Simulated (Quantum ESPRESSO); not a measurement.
# Ta(100) under a row of overlayers, part 4 of 8

Wanted: work-function changes of Ta(100) along a row of adsorbates.

Quantum ESPRESSO 7.5; plane-wave DFT, PBE, GBRV ultrasoft pseudopotentials.

So far. Step 5 (Projections on atomic orbitals, clean face): The atomic orbitals miss 0.1 % of the occupied states; for empty states the projections can miss much more. Step 6 (Relaxing the ions, F overlayer): The relaxation lowers the energy by 94 meV an atom. On the free atoms the largest force ends at 0.006 eV/Å.

## Step 7: Self-consistent run, F overlayer

The input, F.esm.in:

```
&control
  prefix = 'F.esm'
  outdir = './out'
  pseudo_dir = './pseudo'
  calculation = 'scf'
  tprnfor = .true.
/
&system
  ibrav = 0
  nat = 6
  ntyp = 2
  ecutwfc = 40
  ecutrho = 200
  occupations = 'smearing'
  smearing = 'mv'
  degauss = 0.02
  assume_isolated = 'esm'
  esm_bc = 'bc1'
/
&electrons
  conv_thr = 1e-07
  mixing_beta = 0.4
  electron_maxstep = 120
  mixing_mode = 'local-TF'
/
ATOMIC_SPECIES
  Ta  180.9479  ta_pbe_v1.uspp.F.UPF
  F   18.9984  f_pbe_v1.4.uspp.F.UPF
CELL_PARAMETERS angstrom
  3.31000000000000 0.00000000000000 0.00000000000000
  0.00000000000000 3.31000000000000 0.00000000000000
  0.00000000000000 0.00000000000000 25.62000000000000
ATOMIC_POSITIONS crystal
  Ta  0.000000000000 0.000000000000 -0.151068153050
  Ta  0.500000000000 0.500000000000 -0.086470182650
  Ta  0.000000000000 0.000000000000 -0.021872212350
  Ta  0.500000000000 0.500000000000 0.042745294950
  Ta  0.000000000000 0.000000000000 0.101936743050
  F   0.500000000000 0.500000000000 0.151068153050
K_POINTS automatic
  8 8 1 0 0 0
```

Command:

```console
$ OMP_NUM_THREADS=1 mpirun -n 4 pw.x -nk 4 -in F.esm.in > F.esm.out
```

What it wrote:

```text
[banner, memory and clock lines left out]
Program PWSCF v.7.5 starts
[citation notice left out]

[...]
Message from routine setup:
[...]
bravais-lattice index     =            0
     lattice parameter (alat)  =       6.2550  a.u.
     unit-cell volume          =    1894.2257 (a.u.)^3
     number of atoms/cell      =            6
     number of atomic types    =            2
     number of electrons       =        72.00
     number of Kohn-Sham states=           43
     kinetic-energy cutoff     =      40.0000  Ry
     charge density cutoff     =     200.0000  Ry
     scf convergence threshold =      1.0E-07
     mixing beta               =       0.4000
     number of iterations used =            8  local-TF  mixing
     Exchange-correlation=  SLA  PW   PBX  PBC
                           (   1   4   3   4   0   0   0)

     Effective Screening Medium Method
     Boundary Conditions: Vacuum-Slab-Vacuum
     total charge in unit cell        =   0.0000
     grid points for fit at edges     =        4

[...]
PseudoPot. # 1 for Ta read from file:
     ./pseudo/ta_pbe_v1.uspp.F.UPF
     Pseudo is Ultrasoft + core correction, Zval = 13.0
     Generated by new atomic code, or converted to UPF format
     Using radial grid of  921 points,  7 beta functions with:
                l(1) =   0
                l(2) =   0
                l(3) =   1
                l(4) =   1
                l(5) =   2
                l(6) =   2
                l(7) =   3
     Q(r) pseudized with  6 coefficients,  rinner =    1.300   1.300   1.300
                                                       1.300   1.300   1.300
                                                       1.300

     PseudoPot. # 2 for F  read from file:
     ./pseudo/f_pbe_v1.4.uspp.F.UPF
     Pseudo is Ultrasoft, Zval =  7.0
     Generated by new atomic code, or converted to UPF format
     Using radial grid of  799 points,  4 beta functions with:
                l(1) =   0
                l(2) =   0
                l(3) =   1
                l(4) =   1
     Q(r) pseudized with  8 coefficients,  rinner =    0.950   0.950   0.950

     atomic species   valence    mass     pseudopotential
     Ta               13.00   180.94790     Ta( 1.00)
     F                 7.00    18.99840     F ( 1.00)

      8 Sym. Ops. (no inversion) found

[...]
number of k points=    15  Marzari-Vanderbilt smearing, width (Ry)=  0.0200
[...]
Dense  grid:    90381 G-vectors     FFT dimensions: (  30,  30, 225)

     Smooth grid:    64803 G-vectors     FFT dimensions: (  25,  25, 200)

     Initial potential from superposition of free atoms

     starting charge      71.9944, renormalised to      72.0000

     negative rho (up, down):  4.728E-01 0.000E+00
     Starting wfcs are   69 randomized atomic wfcs

     per-process dynamical memory:   103.0 Mb

     Self-consistent Calculation

     iteration #  1     ecut=    40.00 Ry     beta= 0.40
     Davidson diagonalization with overlap
     ethr =  1.00E-02,  avg # of iterations =  1.2

     negative rho (up, down):  4.768E-01 0.000E+00

     total energy              =    -757.78619195 Ry
     estimated scf accuracy    <       3.67711790 Ry

     iteration #  2     ecut=    40.00 Ry     beta= 0.40
[...]
negative rho (up, down):  4.897E-01 0.000E+00

[...]
total energy              =    -757.38652977 Ry
     estimated scf accuracy    <       2.15094483 Ry

     iteration #  3     ecut=    40.00 Ry     beta= 0.40
[...]
negative rho (up, down):  4.860E-01 0.000E+00

[...]
total energy              =    -757.66598928 Ry
     estimated scf accuracy    <       1.82801428 Ry

     iteration #  4     ecut=    40.00 Ry     beta= 0.40
[...]
negative rho (up, down):  4.844E-01 0.000E+00

[...]
total energy              =    -757.71181678 Ry
     estimated scf accuracy    <       0.16713171 Ry

     iteration #  5     ecut=    40.00 Ry     beta= 0.40
[...]
negative rho (up, down):  4.865E-01 0.000E+00

[...]
total energy              =    -757.83834865 Ry
     estimated scf accuracy    <       1.54501326 Ry

     iteration #  6     ecut=    40.00 Ry     beta= 0.40
[...]
negative rho (up, down):  4.881E-01 0.000E+00

[...]
total energy              =    -757.77479703 Ry
     estimated scf accuracy    <       0.97530175 Ry

[...]
iteration # 41     ecut=    40.00 Ry     beta= 0.40
[...]
negative rho (up, down):  4.915E-01 0.000E+00

[...]
total energy              =    -757.83982394 Ry
     estimated scf accuracy    <       0.00000013 Ry

     iteration # 42     ecut=    40.00 Ry     beta= 0.40
[...]
negative rho (up, down):  4.915E-01 0.000E+00

[...]
total energy              =    -757.83981140 Ry
     estimated scf accuracy    <       0.00000029 Ry

     iteration # 43     ecut=    40.00 Ry     beta= 0.40
[...]
negative rho (up, down):  4.916E-01 0.000E+00

[...]
total energy              =    -757.83979366 Ry
     estimated scf accuracy    <       0.00000011 Ry

     iteration # 44     ecut=    40.00 Ry     beta= 0.40
[...]
negative rho (up, down):  4.916E-01 0.000E+00

[...]
End of self-consistent calculation

          k = 0.0000 0.0000 0.0000 (  8049 PWs)   bands (ev):

   -72.9058 -72.6397 -71.7074 -71.6171 -71.5219 -39.3986 -39.3257 -39.3257
   -39.1698 -38.9878 -38.9878 -38.4299 -38.2893 -38.2893 -38.2021 -37.9749
   -37.9749 -37.8421 -37.7208 -37.7208 -28.3144 -12.0026 -10.9359  -9.7166
    -9.7166  -9.6936  -8.2264  -8.1825  -7.7682  -7.3833  -6.0967  -5.7188
    -4.4346  -3.9034  -3.9033  -3.8781  -3.8778  -3.8719  -3.5083  -3.2633
    -3.2630  -3.1039  -2.9975

          k = 0.0000 0.1250 0.0000 (  8071 PWs)   bands (ev):

   -72.9043 -72.6384 -71.7022 -71.6174 -71.5245 -39.4050 -39.3622 -39.3159
   -39.1738 -39.0235 -38.9795 -38.4246 -38.3736 -38.2710 -38.1381 -38.0214
   -37.9790 -37.8062 -37.7430 -37.7428 -28.3015 -11.7252 -10.7753  -9.9221
    -9.7290  -9.4992  -8.0674  -7.9584  -7.6143  -7.2044  -6.0874  -5.6307
    -4.6034  -4.4373  -4.3790  -4.2147  -3.9401  -3.7930  -3.7000  -3.5613
    -2.8188  -2.5011  -2.3649

[...]
the Fermi energy is    -4.3525 ev

!    total energy              =    -757.83979169 Ry
     estimated scf accuracy    <       0.00000004 Ry
     smearing contrib. (-TS)   =      -0.00158006 Ry
     internal energy E=F+TS    =    -757.83821163 Ry

     The total energy is F=E-TS. E is the sum of the following terms:
     one-electron contribution =    9298.29013338 Ry
     hartree contribution      =   -4670.71584065 Ry
     xc contribution           =    -220.22510717 Ry
     ewald contribution        =   -5165.18739719 Ry

     convergence has been achieved in  44 iterations

     negative rho (up, down):  4.916E-01 0.000E+00

     Forces acting on atoms (cartesian axes, Ry/au):

     atom    1 type  1   force =     0.00000000    0.00000000    0.05101592
     atom    2 type  1   force =     0.00000000    0.00000000   -0.05647274
     atom    3 type  1   force =     0.00000000    0.00000000    0.00566142
     atom    4 type  1   force =     0.00000000    0.00000000    0.00017861
     atom    5 type  1   force =     0.00000000    0.00000000    0.00064620
     atom    6 type  2   force =     0.00000000    0.00000000   -0.00091490

     Total force =     0.076323     Total SCF correction =     0.000968

[...]
```

The job ended after 2.4 min (4 MPI ranks of Intel Xeon Platinum 8559C (Emerald Rapids), shared host; peak memory 1 GiB).

Numbers from this step:

| Property | Result |
| --- | --- |
| free energy | -10310.9356 eV |
| Fermi energy | -4.353 eV |
| vacuum line at the lower end of the cell, over the Fermi level | 3.995 eV |
| vacuum line at the upper end of the cell, over the Fermi level | 4.710 eV |

The potential energy, planar mean oscillates, so the rows of the table below give means over windows of 1 Å about each position, cut where the curve ends. Its maxima inside the range that stand out by 2 % of the span (Å: eV): -2.3: -4.87, -0.6: -4.90, 1.0: -4.89, 3.3: -5.29. Its minima: -3.1: -6.14, -1.4: -6.17, 0.2: -6.13, 1.9: -7.58, 3.8: -5.86.

Electrostatic potential energy of an electron; zero at the Fermi level. Table of potential energy, planar mean by z; means over each step:

```csv
z (Å),"potential energy, planar mean (eV)"
-12,3.99
-11,3.99
-10,3.99
-9,3.99
-8,3.99
-7,3.92
-6,3.41
-5,-0.175
-4,-5.14
-3,-5.79
-2,-5.29
-1,-5.54
0,-5.65
1,-5.29
2,-6.98
3,-5.79
4,-2.84
5,4.23
6,4.69
7,4.71
8,4.71
9,4.71
10,4.71
11,4.71
12,4.71
```

The covered face stands at 4.71 eV against 3.75 eV when clean.

Inside the slab this potential holds the local part of the pseudopotentials, which can be repulsive at the nuclei; only its value in the vacuum has a meaning of its own.

## Step 8: Projected density of states, F overlayer

The input, F.pdos.in:

```
&projwfc
  prefix = 'F.esm'
  outdir = './out'
  filpdos = 'F.pdos'
  Emin = -12.352
  Emax = -0.353
  DeltaE = 0.1
  ngauss = 0
  degauss = 0.01
/
```

Command:

```console
$ OMP_NUM_THREADS=1 mpirun -n 4 projwfc.x -in F.pdos.in > F.pdos.out
```

What it wrote:

```text
[banner, memory and clock lines left out]
Program PROJWFC v.7.5 starts

          URL

     ./out/F.esm.save/

     IMPORTANT: XC functional enforced from input :
     Exchange-correlation= PBE
                           (   1   4   3   4   0   0   0)
     Any further DFT definition will be discarded
     Please, verify this is what you really want

     negative rho (up, down):  4.916E-01 0.000E+00

     Gaussian broadening (read from input): ngauss,degauss=   0    0.010000

     Calling projwave ....
     one sub-group per band group will be used

     linear algebra parallelized on   4 procs

  Problem Sizes
  natomwfc =           69
  nx       =           35
  nbnd     =           43
  nkstot   =           15
  npwx     =         2104
  nkb      =          133

     Atomic states used for projection
     (read from pseudopotential files):

     state #   1: atom   1 (Ta ), wfc  1 (l=0 m= 1)
     state #   2: atom   1 (Ta ), wfc  2 (l=1 m= 1)
     state #   3: atom   1 (Ta ), wfc  2 (l=1 m= 2)
     state #   4: atom   1 (Ta ), wfc  2 (l=1 m= 3)
     state #   5: atom   1 (Ta ), wfc  3 (l=2 m= 1)
     state #   6: atom   1 (Ta ), wfc  3 (l=2 m= 2)
     state #   7: atom   1 (Ta ), wfc  3 (l=2 m= 3)
     state #   8: atom   1 (Ta ), wfc  3 (l=2 m= 4)
     state #   9: atom   1 (Ta ), wfc  3 (l=2 m= 5)
     state #  10: atom   1 (Ta ), wfc  4 (l=0 m= 1)
     state #  11: atom   1 (Ta ), wfc  5 (l=1 m= 1)
     state #  12: atom   1 (Ta ), wfc  5 (l=1 m= 2)
     state #  13: atom   1 (Ta ), wfc  5 (l=1 m= 3)
     state #  14: atom   2 (Ta ), wfc  1 (l=0 m= 1)
     state #  15: atom   2 (Ta ), wfc  2 (l=1 m= 1)
     state #  16: atom   2 (Ta ), wfc  2 (l=1 m= 2)
     state #  17: atom   2 (Ta ), wfc  2 (l=1 m= 3)
     state #  18: atom   2 (Ta ), wfc  3 (l=2 m= 1)
     state #  19: atom   2 (Ta ), wfc  3 (l=2 m= 2)
     state #  20: atom   2 (Ta ), wfc  3 (l=2 m= 3)
     state #  21: atom   2 (Ta ), wfc  3 (l=2 m= 4)
     state #  22: atom   2 (Ta ), wfc  3 (l=2 m= 5)
     state #  23: atom   2 (Ta ), wfc  4 (l=0 m= 1)
     state #  24: atom   2 (Ta ), wfc  5 (l=1 m= 1)
     state #  25: atom   2 (Ta ), wfc  5 (l=1 m= 2)
     state #  26: atom   2 (Ta ), wfc  5 (l=1 m= 3)
     state #  27: atom   3 (Ta ), wfc  1 (l=0 m= 1)
     state #  28: atom   3 (Ta ), wfc  2 (l=1 m= 1)
     state #  29: atom   3 (Ta ), wfc  2 (l=1 m= 2)
     state #  30: atom   3 (Ta ), wfc  2 (l=1 m= 3)
     state #  31: atom   3 (Ta ), wfc  3 (l=2 m= 1)
     state #  32: atom   3 (Ta ), wfc  3 (l=2 m= 2)
     state #  33: atom   3 (Ta ), wfc  3 (l=2 m= 3)
     state #  34: atom   3 (Ta ), wfc  3 (l=2 m= 4)
     state #  35: atom   3 (Ta ), wfc  3 (l=2 m= 5)
     state #  36: atom   3 (Ta ), wfc  4 (l=0 m= 1)
     state #  37: atom   3 (Ta ), wfc  5 (l=1 m= 1)
     state #  38: atom   3 (Ta ), wfc  5 (l=1 m= 2)
     state #  39: atom   3 (Ta ), wfc  5 (l=1 m= 3)
     state #  40: atom   4 (Ta ), wfc  1 (l=0 m= 1)
     state #  41: atom   4 (Ta ), wfc  2 (l=1 m= 1)
     state #  42: atom   4 (Ta ), wfc  2 (l=1 m= 2)
     state #  43: atom   4 (Ta ), wfc  2 (l=1 m= 3)
     state #  44: atom   4 (Ta ), wfc  3 (l=2 m= 1)
     state #  45: atom   4 (Ta ), wfc  3 (l=2 m= 2)
     state #  46: atom   4 (Ta ), wfc  3 (l=2 m= 3)
     state #  47: atom   4 (Ta ), wfc  3 (l=2 m= 4)
     state #  48: atom   4 (Ta ), wfc  3 (l=2 m= 5)
     state #  49: atom   4 (Ta ), wfc  4 (l=0 m= 1)
     state #  50: atom   4 (Ta ), wfc  5 (l=1 m= 1)
     state #  51: atom   4 (Ta ), wfc  5 (l=1 m= 2)
     state #  52: atom   4 (Ta ), wfc  5 (l=1 m= 3)
     state #  53: atom   5 (Ta ), wfc  1 (l=0 m= 1)
     state #  54: atom   5 (Ta ), wfc  2 (l=1 m= 1)
     state #  55: atom   5 (Ta ), wfc  2 (l=1 m= 2)
     state #  56: atom   5 (Ta ), wfc  2 (l=1 m= 3)
     state #  57: atom   5 (Ta ), wfc  3 (l=2 m= 1)
     state #  58: atom   5 (Ta ), wfc  3 (l=2 m= 2)
     state #  59: atom   5 (Ta ), wfc  3 (l=2 m= 3)
     state #  60: atom   5 (Ta ), wfc  3 (l=2 m= 4)
     state #  61: atom   5 (Ta ), wfc  3 (l=2 m= 5)
     state #  62: atom   5 (Ta ), wfc  4 (l=0 m= 1)
     state #  63: atom   5 (Ta ), wfc  5 (l=1 m= 1)
     state #  64: atom   5 (Ta ), wfc  5 (l=1 m= 2)
     state #  65: atom   5 (Ta ), wfc  5 (l=1 m= 3)
     state #  66: atom   6 (F  ), wfc  1 (l=0 m= 1)
     state #  67: atom   6 (F  ), wfc  2 (l=1 m= 1)
     state #  68: atom   6 (F  ), wfc  2 (l=1 m= 2)
     state #  69: atom   6 (F  ), wfc  2 (l=1 m= 3)

[... projections of each state ...]
Lowdin Charges:

     Atom #   1: total charge =  12.8801, s =  2.4367,
     Atom #   1: total charge =  12.8801, p =  6.8029, pz=  2.1948, px=  2.3040, py=  2.3040,
     Atom #   1: total charge =  12.8801, d =  3.6405, dz2=  0.7537, dxz=  0.7027, dyz=  0.7027, dx2-y2=  0.7306, dxy=  0.7508,
     Atom #   2: total charge =  13.1050, s =  2.2975,
     Atom #   2: total charge =  13.1050, p =  7.0027, pz=  2.3543, px=  2.3242, py=  2.3242,
     Atom #   2: total charge =  13.1050, d =  3.8049, dz2=  0.6515, dxz=  0.8573, dyz=  0.8573, dx2-y2=  0.6175, dxy=  0.8214,
     Atom #   3: total charge =  12.9654, s =  2.2759,
     Atom #   3: total charge =  12.9654, p =  6.9084, pz=  2.3157, px=  2.2963, py=  2.2963,
     Atom #   3: total charge =  12.9654, d =  3.7812, dz2=  0.6174, dxz=  0.8199, dyz=  0.8199, dx2-y2=  0.7200, dxy=  0.8039,
     Atom #   4: total charge =  13.0626, s =  2.2869,
     Atom #   4: total charge =  13.0626, p =  6.9105, pz=  2.2650, px=  2.3228, py=  2.3228,
     Atom #   4: total charge =  13.0626, d =  3.8652, dz2=  0.6116, dxz=  0.8778, dyz=  0.8778, dx2-y2=  0.6086, dxy=  0.8892,
     Atom #   5: total charge =  12.5672, s =  2.3522,
     Atom #   5: total charge =  12.5672, p =  6.6623, pz=  2.1833, px=  2.2395, py=  2.2395,
     Atom #   5: total charge =  12.5672, d =  3.5527, dz2=  0.7722, dxz=  0.6863, dyz=  0.6863, dx2-y2=  0.7276, dxy=  0.6803,
     Atom #   6: total charge =   7.3543, s =  1.8744,
     Atom #   6: total charge =   7.3543, p =  5.4799, pz=  1.8657, px=  1.8071, py=  1.8071,
     Atom #   6: total charge =   7.3543, d =  0.0000, dz2=  0.0000, dxz=  0.0000, dyz=  0.0000, dx2-y2=  0.0000, dxy=  0.0000,
     Spilling Parameter:   0.0009

Note: The following floating-point exceptions are signalling: IEEE_DIVIDE_BY_ZERO IEEE_UNDERFLOW_FLAG IEEE_DENORMAL
Note: The following floating-point exceptions are signalling: IEEE_DIVIDE_BY_ZERO IEEE_UNDERFLOW_FLAG IEEE_DENORMAL
Note: The following floating-point exceptions are signalling: IEEE_DIVIDE_BY_ZERO IEEE_UNDERFLOW_FLAG IEEE_DENORMAL
Note: The following floating-point exceptions are signalling: IEEE_DIVIDE_BY_ZERO IEEE_UNDERFLOW_FLAG IEEE_DENORMAL
```

Run time: 2.1 s. Hardware: 4 MPI ranks; peak memory 0.29 GiB.

Numbers from this step:

* spilling of the projection: 9.00e-4

Projected DOS an atom over height of the atomic layer and energy from the Fermi level. Columns are the atomic layers from the bottom up.

Values in states/eV, 22 rows by 6 columns, each cell a mean:
```
1.83 0.53 0.53 0.32 1.61 0.12
2.70 0.93 0.63 0.72 1.74 0.13
1.50 0.83 0.75 0.96 1.67 0.23
1.43 0.97 0.88 0.69 0.85 0.09
1.65 1.24 1.34 1.06 1.05 0.08
1.68 1.61 2.18 1.69 1.28 0.12
1.45 1.44 1.17 1.70 1.29 0.21
0.82 0.85 0.62 0.85 0.61 0.08
0.60 0.90 0.74 1.17 0.89 0.26
0.88 1.22 0.83 0.94 0.75 0.18
0.93 1.06 0.96 0.70 0.37 0.10
0.54 0.76 0.86 0.76 0.33 0.10
0.31 0.57 0.65 0.54 0.26 0.07
0.26 0.35 0.37 0.32 0.17 0.12
0.24 0.36 0.36 0.28 0.11 0.21
0.06 0.08 0.08 0.09 0.22 2.35
0.11 0.18 0.20 0.30 0.62 5.06
0.10 0.13 0.12 0.16 0.48 2.39
0.05 0.08 0.11 0.28 0.55 1.63
0.02 0.04 0.07 0.10 0.12 0.19
0.03 0.05 0.07 0.08 0.07 0.05
0.00 0.01 0.01 0.01 0.01 0.00
```
Columns: height of the atomic layer (Å) from -3.87 to 3.87 (not evenly spaced); rows upwards: energy from the Fermi level (eV) from -8.00 to 1.00.

The atomic orbitals miss 0.1 % of the occupied states; for empty states the projections can miss much more.

(Part 4 of 8 ends here.)

[Logs are printed without paths, hosts, clocks, repeated set-up lines and the standing remarks that a program may print on its own settings, such as how far it seeks lower states.]

[Hosts, paths, dates, database ids (printed as entryN), source tags and the programs' standing remarks are cut or masked in the printed files.]

[Maps of the electrostatic potential energy from the unnamed code leave out the sawtooth potential of an applied field or a dipole correction, so their vacuum need not be flat; planar profiles and work functions include it.]
